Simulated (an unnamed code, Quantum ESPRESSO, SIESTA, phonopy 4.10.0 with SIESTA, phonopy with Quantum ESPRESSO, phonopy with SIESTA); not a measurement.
# RbSrBr3 (Pm-3m): what a setting does to phonons from forces, part 2 of 3

Aim: how the phonons of RbSrBr3 (Pm-3m) from displaced cells move with one setting, and at what cost.

Quantum ESPRESSO 7.5; DFT PBE, scalar-relativistic, plane waves, JTH PAW pseudopotentials (first level; the others are named where they enter).

So far, highest optical zone-centre mode (no LO-TO term) (cm⁻¹): step 5 (force constants by phonopy, Quantum ESPRESSO PBE (own cell)) 159.

The structure was built from a prototype and need not be the compound's stable phase.

## 7. From forces to phonons, shift 0.02 Å

Level of this step: DFT PBE, numerical atomic orbitals (SZ), PseudoDojo norm-conserving pseudopotentials converted to PSML (phonopy 4.10.0 with SIESTA).

File phonons.py:

```python
import numpy as np
import phonopy

ph = phonopy.load('phonopy_disp.yaml', produce_fc=False, is_nac=False)
f = np.load('forces.npy')
ph.forces = f - f.mean(axis=1, keepdims=True)
ph.produce_force_constants()
ph.symmetrize_force_constants()
ph.run_qpoints([[0, 0, 0]])
print('THz', np.round(ph.qpoints.frequencies[0], 3))
ph.set_irreps([0, 0, 0], degeneracy_tolerance=0.05)
ph.show_irreps()
```

On the command line:

```sh
$ python phonons.py
```

The program printed:

```text
THz [-0.927 -0.927 -0.927 -0.     0.     0.     0.084  0.084  0.084  2.337
  2.337  2.337  6.739  6.739  6.739]

-------------------------------
  Irreducible representations
-------------------------------
q-point: [0. 0. 0.]
Point group: m-3m
Point group at q-point: m-3m

Original rotation matrices:

     1         2         3         4         5         6
 --------  --------  --------  --------  --------  --------
  1  0  0  -1  0  0   0 -1  0   0  1  0  -1  0  0   1  0  0
  0  1  0   0 -1  0   1  0  0  -1  0  0   0 -1  0   0  1  0
  0  0  1   0  0 -1   0  0  1   0  0 -1   0  0  1   0  0 -1

     7         8         9        10        11        12
 --------  --------  --------  --------  --------  --------
[...]
13        14        15        16        17        18
 --------  --------  --------  --------  --------  --------
[...]
37        38        39        40        41        42
[...]
43        44        45        46        47        48
[...]
Transformation matrix:

 1.000  0.000  0.000
 0.000  1.000  0.000
[...]
C2        sgd       C3        S6        C4        S4
[...]
C3        S6        C2        sgd       C3        S6
[...]
C4        S4        C3        S6        C4        S4
[...]
C3        S6        C2        sgd       C3        S6
 --------  --------  --------  --------  --------  --------
[...]
C2        sgd       C3        S6        C4        S4
 --------  --------  --------  --------  --------  --------
[...]
0  0 -1   0  0  1   0  0 -1   0  0  1   0  0 -1   0  0  1
  0 -1  0   0  1  0  -1  0  0   1  0  0   0  1  0   0 -1  0

Character table:

  1 (  -0.927): T1u
    ( 3,   0.0) ( 3, 180.0) ( 1,   0.0) ( 1, 180.0) ( 1, 180.0) ( 1,   0.0)
    ( 1,   0.0) ( 1, 180.0) ( 1, 180.0) ( 1,   0.0) ( 1, 180.0) ( 1,   0.0)
    ( 1, 180.0) ( 1,   0.0) ( 1, 180.0) ( 1,   0.0) ( 0,   0.0) ( 0,   0.0)
[...]
4 (  -0.000): T1u
[...]
7 (   0.084): T2u
[...]
10 (   2.337): T1u
[...]
13 (   6.739): T1u
[...]
( 0,   0.0) ( 0,   0.0) ( 1, 180.0) ( 1,   0.0) ( 0,   0.0) ( 0,   0.0)
    ( 1, 180.0) ( 1,   0.0) ( 0,   0.0) ( 0,   0.0) ( 1,   0.0) ( 1, 180.0)
```

The highest optical mode goes from 159 cm⁻¹ in the first run to 225 cm⁻¹ in the same cell.

## 8. Side by side: Quantum ESPRESSO PBE JTH PAW 40 (own cell) and SIESTA PBE SZ, shift 0.02 A

Both runs label their modes, so like is set beside like.

Worked out from the results:

```yaml
root_mean_square_difference: 37.68 cm⁻¹
largest_difference: 65.41 cm⁻¹
```

Optical modes, paired by symmetry label. Frequencies side by side, by row:

| q (reciprocal lattice) | mode | Quantum ESPRESSO PBE JTH PAW 40 (own cell) (cm⁻¹) | SIESTA PBE SZ, shift 0.02 A (cm⁻¹) |
| --- | --- | --- | --- |
| 0 0 0 | 1 | -32.79 | -30.92 |
| 0 0 0 | 2 | -32.79 | -30.92 |
| 0 0 0 | 3 | -32.79 | -30.92 |
| 0 0 0 | 4 | -26.03 | 2.8 |
| 0 0 0 | 5 | -26.03 | 2.8 |
| 0 0 0 | 6 | -26.03 | 2.8 |
| 0 0 0 | 10 | 54.21 | 77.97 |
| 0 0 0 | 11 | 54.21 | 77.97 |
| 0 0 0 | 12 | 54.21 | 77.97 |
| 0 0 0 | 13 | 159.4 | 224.8 |
| 0 0 0 | 14 | 159.4 | 224.8 |
| 0 0 0 | 15 | 159.4 | 224.8 |

The largest difference on the solved modes is 65.4 cm⁻¹, 41 % of the first level's highest frequency, on a mode that goes from 159 to 225 cm⁻¹.

## 9. Displaced cells, shift 0.001 Å

File forces.py:

```python
import os
import numpy as np
from ase.io import read, write
from ase.units import Rydberg
from ase.calculators.siesta import Siesta
from ase.calculators.siesta.parameters import Species
from glob import glob

def calculator(label):
    return Siesta(label='siesta', directory=label, command='mpirun -n 2 siesta < PREFIX.fdf > PREFIX.out', xc='PBE', basis_set='SZ',
                  energy_shift=0.005 * Rydberg, mesh_cutoff=800 * Rydberg, spin='non-polarized', pseudo_path=os.path.abspath('pseudo'), symlink_pseudos=True,
                  species=[Species(symbol=e, basis_set='SZ', pseudopotential=e + '.psml') for e in ['Rb', 'Sr', 'Br']],
                  fdf_arguments={'kgrid.MonkhorstPack': ['4 0 0 0.0', '0 4 0 0.0', '0 0 4 0.0'], 'SCF.DM.Tolerance': 1e-6, 'MaxSCFIterations': 200, 'SCF.MustConverge': True,
                                 'ElectronicTemperature': '0.01 eV', 'SCF.Mixer.Weight': 0.2, 'SCF.Mixer.History': 8, 'Diag.ParallelOverK': True,
                                 'Grid.CellSampling': ['0.5 0.5 0.0', '0.5 0.0 0.5', '0.0 0.5 0.5']})

forces = []
for name in sorted(glob('POSCAR-*')):
    atoms = read(name, format='vasp')
    atoms.calc = calculator(name.replace('POSCAR', 'disp'))
    forces.append(atoms.get_forces())
    print(name, 'energy', round(atoms.get_potential_energy(), 6), 'eV  largest force', round(float(abs(forces[-1]).max()), 5), 'eV/A', flush=True)
np.save('forces.npy', np.array(forces))
```

File POSCAR:

```
Rb Sr Br
 1.0000000000000000
     6.0014186000000027    0.0000000000000000    0.0000000000000000
     0.0000000000000000    6.0014186000000027    0.0000000000000000
     0.0000000000000000    0.0000000000000000    6.0014186000000027
 Rb  Sr  Br 
   1   1   3
Direct
  0.0000000000000000  0.0000000000000000  0.0000000000000000
  0.5000000000000000  0.5000000000000000  0.5000000000000000
  0.5000000000000000  0.5000000000000000  0.0000000000000000
  0.5000000000000000  0.0000000000000000  0.5000000000000000
  0.0000000000000000  0.5000000000000000  0.5000000000000000
```

File displace.py:

```python
import phonopy
from phonopy.interface.calculator import read_crystal_structure, write_supercells_with_displacements

cell, info = read_crystal_structure('POSCAR', interface_mode='vasp')
ph = phonopy.Phonopy(cell, supercell_matrix=[1, 1, 1], primitive_matrix='P')
ph.generate_displacements(distance=0.001)
write_supercells_with_displacements('vasp', ph.supercell, ph.supercells_with_displacements)
ph.save('phonopy_disp.yaml')
print(len(ph.supercells_with_displacements), 'displaced supercells of', len(ph.supercell), 'atoms')
```

On the command line:

```sh
$ python displace.py
$ python forces.py
```

The program printed:

```text
POSCAR-001 energy -2955.866159 eV  largest force 0.00042 eV/A
POSCAR-002 energy -2955.866155 eV  largest force 0.0081 eV/A
POSCAR-003 energy -2955.866157 eV  largest force 0.00601 eV/A
```

The largest force components lie between 4.2e-4 and 0.0081 eV/Å; forces this small want a tight SCF.

## 10. From forces to phonons, shift 0.001 Å

phonons.py is that of step 7.

On the command line:

```sh
$ python phonons.py
```

The program printed:

```text
THz [-0.843 -0.843 -0.843 -0.    -0.     0.     0.263  0.263  0.263  2.341
  2.341  2.341  6.736  6.736  6.736]

-------------------------------
  Irreducible representations
-------------------------------
q-point: [0. 0. 0.]
Point group: m-3m
Point group at q-point: m-3m

Original rotation matrices:

     1         2         3         4         5         6
 --------  --------  --------  --------  --------  --------
  1  0  0  -1  0  0   0 -1  0   0  1  0  -1  0  0   1  0  0
  0  1  0   0 -1  0   1  0  0  -1  0  0   0 -1  0   0  1  0
  0  0  1   0  0 -1   0  0  1   0  0 -1   0  0  1   0  0 -1

     7         8         9        10        11        12
 --------  --------  --------  --------  --------  --------
[...]
13        14        15        16        17        18
 --------  --------  --------  --------  --------  --------
[...]
37        38        39        40        41        42
[...]
43        44        45        46        47        48
[...]
Transformation matrix:

 1.000  0.000  0.000
 0.000  1.000  0.000
[...]
C2        sgd       C3        S6        C4        S4
[...]
C3        S6        C2        sgd       C3        S6
[...]
C4        S4        C3        S6        C4        S4
[...]
C3        S6        C2        sgd       C3        S6
 --------  --------  --------  --------  --------  --------
[...]
C2        sgd       C3        S6        C4        S4
 --------  --------  --------  --------  --------  --------
[...]
0  0 -1   0  0  1   0  0 -1   0  0  1   0  0 -1   0  0  1
  0 -1  0   0  1  0  -1  0  0   1  0  0   0  1  0   0 -1  0

Character table:

  1 (  -0.843): T1u
    ( 3,   0.0) ( 3, 180.0) ( 1,   0.0) ( 1, 180.0) ( 1, 180.0) ( 1,   0.0)
    ( 1,   0.0) ( 1, 180.0) ( 1, 180.0) ( 1,   0.0) ( 1, 180.0) ( 1,   0.0)
    ( 1, 180.0) ( 1,   0.0) ( 1, 180.0) ( 1,   0.0) ( 0,   0.0) ( 0,   0.0)
[...]
4 (  -0.000): T1u
[...]
7 (   0.263): T2u
[...]
10 (   2.341): T1u
[...]
13 (   6.736): T1u
[...]
( 0,   0.0) ( 0,   0.0) ( 1, 180.0) ( 1,   0.0) ( 0,   0.0) ( 0,   0.0)
    ( 1, 180.0) ( 1,   0.0) ( 0,   0.0) ( 0,   0.0) ( 1,   0.0) ( 1, 180.0)
```

The highest optical mode goes from 159 cm⁻¹ in the first run to 225 cm⁻¹ in the same cell.

## 11. The two compared: Quantum ESPRESSO PBE JTH PAW 40 (own cell) and SIESTA PBE SZ, shift 0.001 A

Numbers from this step:

```
root-mean-square difference : 38.94 cm⁻¹
largest difference          : 65.29 cm⁻¹
```

Optical modes, paired by symmetry label. Frequencies side by side, by row:

| q (reciprocal lattice) | mode | Quantum ESPRESSO PBE JTH PAW 40 (own cell) (cm⁻¹) | SIESTA PBE SZ, shift 0.001 A (cm⁻¹) |
| --- | --- | --- | --- |
| 0 0 0 | 1 | -32.79 | -28.13 |
| 0 0 0 | 2 | -32.79 | -28.13 |
| 0 0 0 | 3 | -32.79 | -28.13 |
| 0 0 0 | 4 | -26.03 | 8.77 |
| 0 0 0 | 5 | -26.03 | 8.77 |
| 0 0 0 | 6 | -26.03 | 8.77 |
| 0 0 0 | 10 | 54.21 | 78.07 |
| 0 0 0 | 11 | 54.21 | 78.07 |
| 0 0 0 | 12 | 54.21 | 78.07 |
| 0 0 0 | 13 | 159.4 | 224.7 |
| 0 0 0 | 14 | 159.4 | 224.7 |
| 0 0 0 | 15 | 159.4 | 224.7 |

The largest difference on the solved modes is 65.3 cm⁻¹, 41 % of the first level's highest frequency, on a mode that goes from 159 to 225 cm⁻¹.

## 12. Forces on displaced atoms, shift 0.005 Å

forces.py is that of step 9.

POSCAR is that of step 9.

Changes to displace.py since step 9:

```diff
@@ -5,3 +5,3 @@
 ph = phonopy.Phonopy(cell, supercell_matrix=[1, 1, 1], primitive_matrix='P')
-ph.generate_displacements(distance=0.001)
+ph.generate_displacements(distance=0.005)
 write_supercells_with_displacements('vasp', ph.supercell, ph.supercells_with_displacements)
```

On the command line:

```sh
$ python displace.py
$ python forces.py
```

The program printed:

```text
POSCAR-001 energy -2955.866158 eV  largest force 0.0021 eV/A
POSCAR-002 energy -2955.866058 eV  largest force 0.04048 eV/A
POSCAR-003 energy -2955.866104 eV  largest force 0.02999 eV/A
```

The largest force components lie between 0.0021 and 0.040 eV/Å; forces this small want a tight SCF.

## 13. Force constants by phonopy, shift 0.005 Å

phonons.py is that of step 10.

On the command line:

```sh
$ python phonons.py
```

The program printed:

```text
THz [-0.861 -0.861 -0.861 -0.     0.     0.     0.199  0.199  0.199  2.336
  2.336  2.336  6.734  6.734  6.734]

-------------------------------
  Irreducible representations
-------------------------------
q-point: [0. 0. 0.]
Point group: m-3m
Point group at q-point: m-3m

Original rotation matrices:

     1         2         3         4         5         6
 --------  --------  --------  --------  --------  --------
  1  0  0  -1  0  0   0 -1  0   0  1  0  -1  0  0   1  0  0
  0  1  0   0 -1  0   1  0  0  -1  0  0   0 -1  0   0  1  0
  0  0  1   0  0 -1   0  0  1   0  0 -1   0  0  1   0  0 -1

     7         8         9        10        11        12
 --------  --------  --------  --------  --------  --------
[...]
13        14        15        16        17        18
 --------  --------  --------  --------  --------  --------
[...]
37        38        39        40        41        42
[...]
43        44        45        46        47        48
[...]
Transformation matrix:

 1.000  0.000  0.000
 0.000  1.000  0.000
[...]
C2        sgd       C3        S6        C4        S4
[...]
C3        S6        C2        sgd       C3        S6
[...]
C4        S4        C3        S6        C4        S4
[...]
C3        S6        C2        sgd       C3        S6
 --------  --------  --------  --------  --------  --------
[...]
C2        sgd       C3        S6        C4        S4
 --------  --------  --------  --------  --------  --------
[...]
0  0 -1   0  0  1   0  0 -1   0  0  1   0  0 -1   0  0  1
  0 -1  0   0  1  0  -1  0  0   1  0  0   0  1  0   0 -1  0

Character table:

  1 (  -0.861): T1u
    ( 3,   0.0) ( 3, 180.0) ( 1,   0.0) ( 1, 180.0) ( 1, 180.0) ( 1,   0.0)
    ( 1,   0.0) ( 1, 180.0) ( 1, 180.0) ( 1,   0.0) ( 1, 180.0) ( 1,   0.0)
    ( 1, 180.0) ( 1,   0.0) ( 1, 180.0) ( 1,   0.0) ( 0,   0.0) ( 0,   0.0)
[...]
4 (  -0.000): T1u
[...]
7 (   0.199): T2u
[...]
10 (   2.336): T1u
[...]
13 (   6.734): T1u
[...]
( 0,   0.0) ( 0,   0.0) ( 1, 180.0) ( 1,   0.0) ( 0,   0.0) ( 0,   0.0)
    ( 1, 180.0) ( 1,   0.0) ( 0,   0.0) ( 0,   0.0) ( 1,   0.0) ( 1, 180.0)
```

The highest optical mode goes from 159 cm⁻¹ in the first run to 225 cm⁻¹ in the same cell.

## 14. The two compared: Quantum ESPRESSO PBE JTH PAW 40 (own cell) and SIESTA PBE SZ, shift 0.005 A

Worked out from the results:

```yaml
root_mean_square_difference: 38.42 cm⁻¹
largest_difference: 65.25 cm⁻¹
```

Optical modes, paired by symmetry label. Frequencies side by side, by row:

```
q (reciprocal lattice)  mode  Quantum ESPRESSO PBE JTH PAW 40 (own cell) (cm⁻¹)  SIESTA PBE SZ, shift 0.005 A (cm⁻¹)
                 0 0 0     1                                             -32.79                               -28.74
                 0 0 0     2                                             -32.79                               -28.74
                 0 0 0     3                                             -32.79                               -28.74
                 0 0 0     4                                             -26.03                                 6.64
                 0 0 0     5                                             -26.03                                 6.64
                 0 0 0     6                                             -26.03                                 6.64
                 0 0 0    10                                              54.21                                77.93
                 0 0 0    11                                              54.21                                77.93
                 0 0 0    12                                              54.21                                77.93
                 0 0 0    13                                              159.4                                224.6
                 0 0 0    14                                              159.4                                224.6
                 0 0 0    15                                              159.4                                224.6
```

The largest difference on the solved modes is 65.2 cm⁻¹, 41 % of the first level's highest frequency, on a mode that goes from 159 to 225 cm⁻¹.

## 15. Displaced cells, shift 0.05 Å

forces.py is that of step 12.

POSCAR is that of step 12.

Changes to displace.py since step 12:

```diff
@@ -5,3 +5,3 @@
 ph = phonopy.Phonopy(cell, supercell_matrix=[1, 1, 1], primitive_matrix='P')
-ph.generate_displacements(distance=0.005)
+ph.generate_displacements(distance=0.05)
 write_supercells_with_displacements('vasp', ph.supercell, ph.supercells_with_displacements)
```

On the command line:

```sh
$ python displace.py
$ python forces.py
```

The program printed:

```text
POSCAR-001 energy -2955.866255 eV  largest force 0.02103 eV/A
POSCAR-002 energy -2955.855989 eV  largest force 0.40801 eV/A
POSCAR-003 energy -2955.860704 eV  largest force 0.30075 eV/A
```

The largest force components lie between 0.021 and 0.41 eV/Å.

## 16. Force constants by phonopy, shift 0.05 Å

phonons.py is that of step 13.

On the command line:

```sh
$ python phonons.py
```

The program printed:

```text
THz [-1.106 -1.106 -1.106 -0.329 -0.329 -0.329 -0.    -0.     0.     2.335
  2.335  2.335  6.752  6.752  6.752]

-------------------------------
  Irreducible representations
-------------------------------
q-point: [0. 0. 0.]
Point group: m-3m
Point group at q-point: m-3m

Original rotation matrices:

     1         2         3         4         5         6
 --------  --------  --------  --------  --------  --------
  1  0  0  -1  0  0   0 -1  0   0  1  0  -1  0  0   1  0  0
  0  1  0   0 -1  0   1  0  0  -1  0  0   0 -1  0   0  1  0
  0  0  1   0  0 -1   0  0  1   0  0 -1   0  0  1   0  0 -1

     7         8         9        10        11        12
 --------  --------  --------  --------  --------  --------
[...]
13        14        15        16        17        18
 --------  --------  --------  --------  --------  --------
[...]
37        38        39        40        41        42
[...]
43        44        45        46        47        48
[...]
Transformation matrix:

 1.000  0.000  0.000
 0.000  1.000  0.000
[...]
C2        sgd       C3        S6        C4        S4
[...]
C3        S6        C2        sgd       C3        S6
[...]
C4        S4        C3        S6        C4        S4
[...]
C3        S6        C2        sgd       C3        S6
 --------  --------  --------  --------  --------  --------
[...]
C2        sgd       C3        S6        C4        S4
 --------  --------  --------  --------  --------  --------
[...]
0  0 -1   0  0  1   0  0 -1   0  0  1   0  0 -1   0  0  1
  0 -1  0   0  1  0  -1  0  0   1  0  0   0  1  0   0 -1  0

Character table:

  1 (  -1.106): T1u
    ( 3,   0.0) ( 3, 180.0) ( 1,   0.0) ( 1, 180.0) ( 1, 180.0) ( 1,   0.0)
    ( 1,   0.0) ( 1, 180.0) ( 1, 180.0) ( 1,   0.0) ( 1, 180.0) ( 1,   0.0)
    ( 1, 180.0) ( 1,   0.0) ( 1, 180.0) ( 1,   0.0) ( 0,   0.0) ( 0,   0.0)
[...]
4 (  -0.329): T2u
[...]
7 (  -0.000): T1u
[...]
10 (   2.335): T1u
[...]
13 (   6.752): T1u
[...]
( 0,   0.0) ( 0,   0.0) ( 1, 180.0) ( 1,   0.0) ( 0,   0.0) ( 0,   0.0)
    ( 1, 180.0) ( 1,   0.0) ( 0,   0.0) ( 0,   0.0) ( 1,   0.0) ( 1, 180.0)
```

The highest optical mode goes from 159 cm⁻¹ in the first run to 225 cm⁻¹ in the same cell.

## 17. Side by side: Quantum ESPRESSO PBE JTH PAW 40 (own cell) and SIESTA PBE SZ, shift 0.05 A

Worked out from the results:

```yaml
root_mean_square_difference: 35.84 cm⁻¹
largest_difference: 65.84 cm⁻¹
```

Optical modes, paired by symmetry label. Frequencies side by side, by row:

```
q (reciprocal lattice)  mode  Quantum ESPRESSO PBE JTH PAW 40 (own cell) (cm⁻¹)  SIESTA PBE SZ, shift 0.05 A (cm⁻¹)
                 0 0 0     1                                             -32.79                              -36.88
                 0 0 0     2                                             -32.79                              -36.88
                 0 0 0     3                                             -32.79                              -36.88
                 0 0 0     4                                             -26.03                              -10.99
                 0 0 0     5                                             -26.03                              -10.99
                 0 0 0     6                                             -26.03                              -10.99
                 0 0 0    10                                              54.21                               77.87
                 0 0 0    11                                              54.21                               77.87
                 0 0 0    12                                              54.21                               77.87
                 0 0 0    13                                              159.4                               225.2
                 0 0 0    14                                              159.4                               225.2
                 0 0 0    15                                              159.4                               225.2
```

The largest difference on the solved modes is 65.8 cm⁻¹, 41 % of the first level's highest frequency, on a mode that goes from 159 to 225 cm⁻¹.

## 18. Displaced cells, shift 0.1 Å

forces.py is that of step 15.

POSCAR is that of step 15.

Changes to displace.py since step 15:

```diff
@@ -5,3 +5,3 @@
 ph = phonopy.Phonopy(cell, supercell_matrix=[1, 1, 1], primitive_matrix='P')
-ph.generate_displacements(distance=0.05)
+ph.generate_displacements(distance=0.1)
 write_supercells_with_displacements('vasp', ph.supercell, ph.supercells_with_displacements)
```

On the command line:

```sh
$ python displace.py
$ python forces.py
```

The program printed:

```text
POSCAR-001 energy -2955.866745 eV  largest force 0.04203 eV/A
POSCAR-002 energy -2955.825156 eV  largest force 0.82888 eV/A
POSCAR-003 energy -2955.844379 eV  largest force 0.60417 eV/A
```

The largest force components lie between 0.042 and 0.83 eV/Å.

(Continued in part 3 of 3.)

[Host names and launcher messages were left out of these logs when they were recorded.]

[Logs are printed without paths, hosts, clocks, repeated set-up lines and the standing remarks that a program may print on its own settings, such as how far it seeks lower states.]

[Hosts, paths, dates, database ids (printed as entryN), source tags and the programs' standing remarks are cut or masked in the printed files.]
